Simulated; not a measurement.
# Gap series from Ir(100) / 4.0 Å vacuum / Ir(100), part 2 of 2

Wanted: the decay constant and apparent barrier from a series of gaps about Ir(100) / 4.0 Å vacuum / Ir(100).

unnamed code; plane-wave DFT, PBE, PAW files; density and current solved under bias between two reservoirs (Landauer), atoms on ideal sites; PAW set soft_1.

So far. Step 2 (The sweep at 4.0 Å): I/V at 0.4 V is 0.4365 G0 per cell.

## 3. The sweep at 5.5 Å, gap 5.5 A, plane to plane

The electrodes are moved to 5.5 Å; the physical settings stay.

The cell differs from the one that the last finished run ended in (c 64.073 → 65.573 Å).

Input file input.yaml:

```yaml
crystal:
  lattice:
    - [2.7148657757, 0.0, 0.0]
    - [0.0, 2.7148657757, 0.0]
    - [0.0, 0.0, 65.5728]
  atoms:
    - { symbol: Ir, position: [0.0, 0.0, 0.1067515799] }
    - { symbol: Ir, position: [0.5, 0.5, 0.1360274382] }
    - { symbol: Ir, position: [0.0, 0.0, 0.1653032965] }
    - { symbol: Ir, position: [0.5, 0.5, 0.1945791548] }
    - { symbol: Ir, position: [0.0, 0.0, 0.2238550131] }
    - { symbol: Ir, position: [0.5, 0.5, 0.2531308713] }
    - { symbol: Ir, position: [0.0, 0.0, 0.2824067296] }
    - { symbol: Ir, position: [0.5, 0.5, 0.3116825879] }
    - { symbol: Ir, position: [0.0, 0.0, 0.3409584462] }
    - { symbol: Ir, position: [0.5, 0.5, 0.3702343045] }
    - { symbol: Ir, position: [0.0, 0.0, 0.3995101628] }
    - { symbol: Ir, position: [0.5, 0.5, 0.428786021] }
    - { symbol: Ir, position: [0.0, 0.0, 0.4580618793] }
    - { symbol: Ir, position: [0.0, 0.0, 0.5419381207] }
    - { symbol: Ir, position: [0.5, 0.5, 0.571213979] }
    - { symbol: Ir, position: [0.0, 0.0, 0.6004898372] }
    - { symbol: Ir, position: [0.5, 0.5, 0.6297656955] }
    - { symbol: Ir, position: [0.0, 0.0, 0.6590415538] }
    - { symbol: Ir, position: [0.5, 0.5, 0.6883174121] }
    - { symbol: Ir, position: [0.0, 0.0, 0.7175932704] }
    - { symbol: Ir, position: [0.5, 0.5, 0.7468691287] }
    - { symbol: Ir, position: [0.0, 0.0, 0.7761449869] }
    - { symbol: Ir, position: [0.5, 0.5, 0.8054208452] }
    - { symbol: Ir, position: [0.0, 0.0, 0.8346967035] }
    - { symbol: Ir, position: [0.5, 0.5, 0.8639725618] }
    - { symbol: Ir, position: [0.0, 0.0, 0.8932484201] }
kpoints:
  mp_grid: { grid: [7, 7, 1] }
hamiltonian:
  xc: pbe
  pseudopotentials: { kind: paw, paw: { folder: soft_1 } }
scf:
  occupations: { method: fermi_dirac, width: 0.1 }
  max_iter: 80
output:
  current_voltage:
    leads: [[5, 7], [18, 20]]
    bias: [0.4, 0.8]
    kmesh: [16, 16]
    de: 0.036
    electrode_ends: [12, 13]
  write_potential: true
  write_density: true
  volumetric_format: npy
```

Command:

```sh
> dft run input.yaml --threads 4 --pin off --max-ram 15360MiB --backend cpu --events-out ev --progress --plain --runs-dir out
```

Numbers of over 12 decimals in the logs are rounded to 6 here.

Output:

```text
[...]
Crystal: 26 atoms, lattice volume = 483.304 Å³
Basis set: ecut = 420 eV, 9631 PW (Γ)
Bands: 266, of which v1, the nominal top of the filled ones, is band 221 counted from 1 (220 counted from 0)
Symmetry: 16 space group operations
[...]
k-points: 10 of 49
[...]
SCF iter  11: F=-310353.211309 eV  HF=-310353.211309 eV  |F-HF|=1.97e-8  |Δ(HF+E_count)|=   2.66e-8  Δρ=1.42e-6  dr2=3.14e-8  ethr=2.26e-11  ⟨swp⟩=11.7  Hψ=8202  notcnv=0
SCF 1 converged in 11 iterations: F = -310353.211309 eV  dr2 = 3.14e-8
[...]
bias +0 V, iteration  1: dr2 7.36e-2 eV, mean Fermi level 18.2680 eV
bias +0 V, iteration  2: dr2 3.53e-3 eV, mean Fermi level 18.2719 eV
bias +0 V, iteration  3: dr2 3.20e-4 eV, mean Fermi level 18.2706 eV
bias +0 V, iteration  4: dr2 9.79e-6 eV, mean Fermi level 18.2710 eV
bias +0 V, iteration  5: dr2 1.54e-6 eV, mean Fermi level 18.2712 eV
bias +0 V, iteration  6: dr2 4.96e-8 eV, mean Fermi level 18.2712 eV
bias +0.4 V, iteration  1: dr2 4.18e2 eV, mean Fermi level 18.2708 eV
bias +0.4 V, iteration  2: dr2 5.50e1 eV, mean Fermi level 18.2738 eV
bias +0.4 V, iteration  3: dr2 8.63e-1 eV, mean Fermi level 18.2707 eV
bias +0.4 V, iteration  4: dr2 1.55e-2 eV, mean Fermi level 18.2714 eV
bias +0.4 V, iteration  5: dr2 2.16e-4 eV, mean Fermi level 18.2715 eV
bias +0.4 V, iteration  6: dr2 1.18e-5 eV, mean Fermi level 18.2716 eV
bias +0.4 V, iteration  7: dr2 5.04e-6 eV, mean Fermi level 18.2716 eV
bias +0.4 V, iteration  8: dr2 2.76e-6 eV, mean Fermi level 18.2716 eV
bias +0.4 V, iteration  9: dr2 1.12e-7 eV, mean Fermi level 18.2716 eV
bias +0.4 V, iteration 10: dr2 1.53e-9 eV, mean Fermi level 18.2716 eV
bias +0.8 V, iteration  1: dr2 7.24e-3 eV, mean Fermi level 18.2724 eV
bias +0.8 V, iteration  2: dr2 1.48e-3 eV, mean Fermi level 18.2724 eV
bias +0.8 V, iteration  3: dr2 4.58e-5 eV, mean Fermi level 18.2724 eV
bias +0.8 V, iteration  4: dr2 3.00e-6 eV, mean Fermi level 18.2724 eV
bias +0.8 V, iteration  5: dr2 2.79e-7 eV, mean Fermi level 18.2724 eV
bias +0.8 V, iteration  6: dr2 4.31e-8 eV, mean Fermi level 18.2724 eV
transmission: 198 of 1980 steps passed
transmission: 396 of 1980 steps passed
[...]
transmission: 2025 of 2025 steps passed
[...]
SCF converged after 11 iterations
Free energy (F): -310353.211309 eV
[...]
Internal energy: -310352.482469 eV  (E = F + TS)
E sigma→0 (E₀):  -310352.846889 eV
Entropy (-TS):   -0.728840 eV (-28.032 meV/atom)
Fermi energy:    18.268987 eV
[...]
--- Band table (eV; the first three rows and the last of 10) ---
  k-point 0: bands = [... 217 lower, 17.7229, 17.8419, 17.9171, 17.9171, 17.9173, 17.9173, 17.9413, 17.9627, ... 41 higher]
  k-point 1: bands = [... 217 lower, 17.3171, 17.4283, 17.4283, 17.4356, 17.5123, 17.5123, 17.5262, 17.8434, ... 41 higher]
  k-point 2: bands = [... 217 lower, 17.5972, 17.6953, 17.7075, 17.7739, 17.8002, 17.8003, 17.8088, 17.8483, ... 41 higher]
  k-point 9: bands = [... 217 lower, 19.2676, 19.2757, 19.2757, 19.2838, 19.2838, 19.3022, 19.3022, 19.3357, ... 41 higher]
--- Current–voltage curve ---
[...]
electrodes : end at 30.04 and 35.54 Å
  density    : 296 bands, filled at a thermal energy of 1.000e-1 eV; current at 300 K
[...]
At 0 V the conductance is 2.9462e-6 S, 3.9973e13 S/m².
```

It took 13 min on 4 threads of Arm Neoverse V2, shared host; peak memory 4.1 GiB; 37 min of CPU time.

Numbers from this step:

| Quantity | Value |
| --- | --- |
| free energy | -310353.2113 eV |
| energy at zero smearing | -310352.8469 eV |
| Fermi energy | 18.27 eV |
| conductance at 0 V | 4.00e13 S/m² |
| conductance at 0 V per cell | 0.03802 G₀ |
| current at 0.4 V | 1.10e-6 A |
| voltage drop at 0.4 V | 0.3933 V |
| current at 0.8 V | 2.13e-6 A |
| voltage drop at 0.8 V | 0.7850 V |
| I/V at the lowest positive bias, per cell | 0.03564 G₀ |

Cell area 7.370 Å². Table of current through one cell, I by bias:

```csv
bias (V),"current through one cell, I (μA)"
0.000,0
0.400,1.10
0.800,2.13
```

Curves for up to five of the biases; the window between the two Fermi levels is ±V/2. Transmission per spin, zone mean against energy, zero at the mean Fermi level; read off at these points:

```csv
energy (eV),0 V,0.4 V,0.8 V
-0.684,-,-,0.0297
-0.612,-,-,0.0399
-0.540,-,-,0.0547
-0.504,-,-,0.0515
-0.432,-,0.0425,0.0372
-0.360,-,0.0439,0.0360
-0.288,0.0371,0.0453,0.0429
-0.216,0.0638,0.0323,0.0350
-0.180,0.0621,0.0361,0.0329
-0.108,0.0628,0.0289,0.0368
-0.072,0.0671,0.0306,0.0345
-0.036,0.0383,0.0386,0.0357
0.000,0.0330,0.0368,0.0380
0.036,0.0309,0.0379,0.0356
0.108,0.0335,0.0407,0.0264
0.180,0.0347,0.0306,0.0397
0.216,0.0332,0.0306,0.0371
0.288,0.0437,0.0278,0.0308
0.360,-,0.0321,0.0215
0.432,-,0.0271,0.0220
0.504,-,-,0.0244
0.540,-,-,0.0237
0.612,-,-,0.0239
0.684,-,-,0.0283
```

Open channels of the leads at 0 V, zone mean against energy, zero at the Fermi level:

```csv
energy (eV),channels left,channels right
-0.288,1.75,1.75
-0.252,1.84,1.84
-0.216,1.86,1.86
-0.180,1.92,1.92
-0.144,1.98,1.98
-0.108,2.02,2.02
-0.072,2.14,2.14
-0.036,2.09,2.09
0.000,2.09,2.09
0.036,2.14,2.14
0.072,2.12,2.12
0.108,2.06,2.06
0.144,2.03,2.03
0.180,2,2
0.216,2.11,2.11
0.252,2.12,2.12
0.288,2.09,2.09
```

The Hartree potential energy less that at 0 V, planar mean by z:

```csv
z (Å),0.4 V (eV),0.8 V (eV)
0,-5.8e-4,9.8e-4
2,0.0740,0.150
4,0.148,0.298
6,0.200,0.400
8,0.200,0.401
10,0.200,0.401
12,0.200,0.400
14,0.199,0.399
16,0.199,0.398
18,0.198,0.397
20,0.197,0.394
22,0.198,0.394
24,0.197,0.393
26,0.195,0.387
28,0.193,0.385
30,0.195,0.387
32,0.112,0.218
34,-0.162,-0.323
36,-0.195,-0.391
38,-0.196,-0.393
40,-0.196,-0.393
42,-0.196,-0.392
44,-0.196,-0.391
46,-0.196,-0.391
48,-0.197,-0.393
50,-0.198,-0.395
52,-0.199,-0.397
54,-0.199,-0.398
56,-0.199,-0.398
58,-0.199,-0.398
60,-0.195,-0.390
62,-0.134,-0.266
64,-0.0593,-0.116
```

I/V at 0.4 V is 0.03564 G0 per cell, against 0.4365 at 4 Å.

By hand for the two widest gaps: β = ln(0.436/0.0356) / (5.5 − 4) Å = 1.67 Å⁻¹, and ħ²β²/8m = 0.9525 eV Å² × β² = 2.66 eV.

## 4. Differences of the sweep at 4.0 Å

This step: plane-wave DFT, PBE, PAW files; density and current solved under bias between two reservoirs (Landauer), differences of the sweep; PAW set soft_1.

The dI/dV by differences by bias:

```csv
bias (V),dI/dV by differences (G0 a cell)
0.200,0.436
0.600,0.331
```

## 5. Differences of the sweep at 5.5 Å

dI/dV by differences against bias:

```csv
bias (V),dI/dV by differences (G0 a cell)
0.200,0.0356
0.600,0.0330
```

## 6. The decay with the gap

This step: plane-wave DFT, PBE, PAW files; density and current solved under bias between two reservoirs (Landauer), atoms on ideal sites; fit of ln against the gap; PAW set soft_1.

Conductance at 0 V against gap:

```csv
gap (Å),conductance at 0 V (S/m²)
4.000,5.6e14
5.500,4.0e13
```

Current at 0.8 V against gap:

```csv
gap (Å),current at 0.8 V (μA)
4.000,23.8
5.500,2.13
```

## 7. Summary of results

```json
{
 "I/V at 0.4 V, gap 4 Å": "0.4365 G0 per cell",
 "I/V at 0.4 V, gap 5.5 Å": "0.03564 G0 per cell",
 "decay constant β between the two widest gaps": "1.67 Å⁻¹",
 "apparent barrier ħ²β²/8m from the widest gaps": "2.66 eV"
}
```

Between the two widest gaps the current (at 0.4 V) falls by a factor of 5.3 per ångström (β = 1.7 Å⁻¹), an apparent barrier of 2.7 eV. The gaps are counted from plane to plane of nuclei. An apparent barrier under the work function is expected while the two surface potentials overlap. At 0.8 V the share of the bias that falls between the cuts in the two leads rises from 77 % at 4 Å to 98.1 % at 5.5 Å. On every other k-point the current at 5.5 Å differs by up to 19 % (at 0.4 V), so the mesh isn't converged. Spin-orbit coupling is left out, which matters for Ir.

[Logs are printed without paths, hosts, clocks, repeated set-up lines and the standing remarks that a program may print on its own settings, such as how far it seeks lower states.]

[Hosts, paths, dates, database ids (printed as entryN), source tags and the programs' standing remarks are cut or masked in the printed files.]
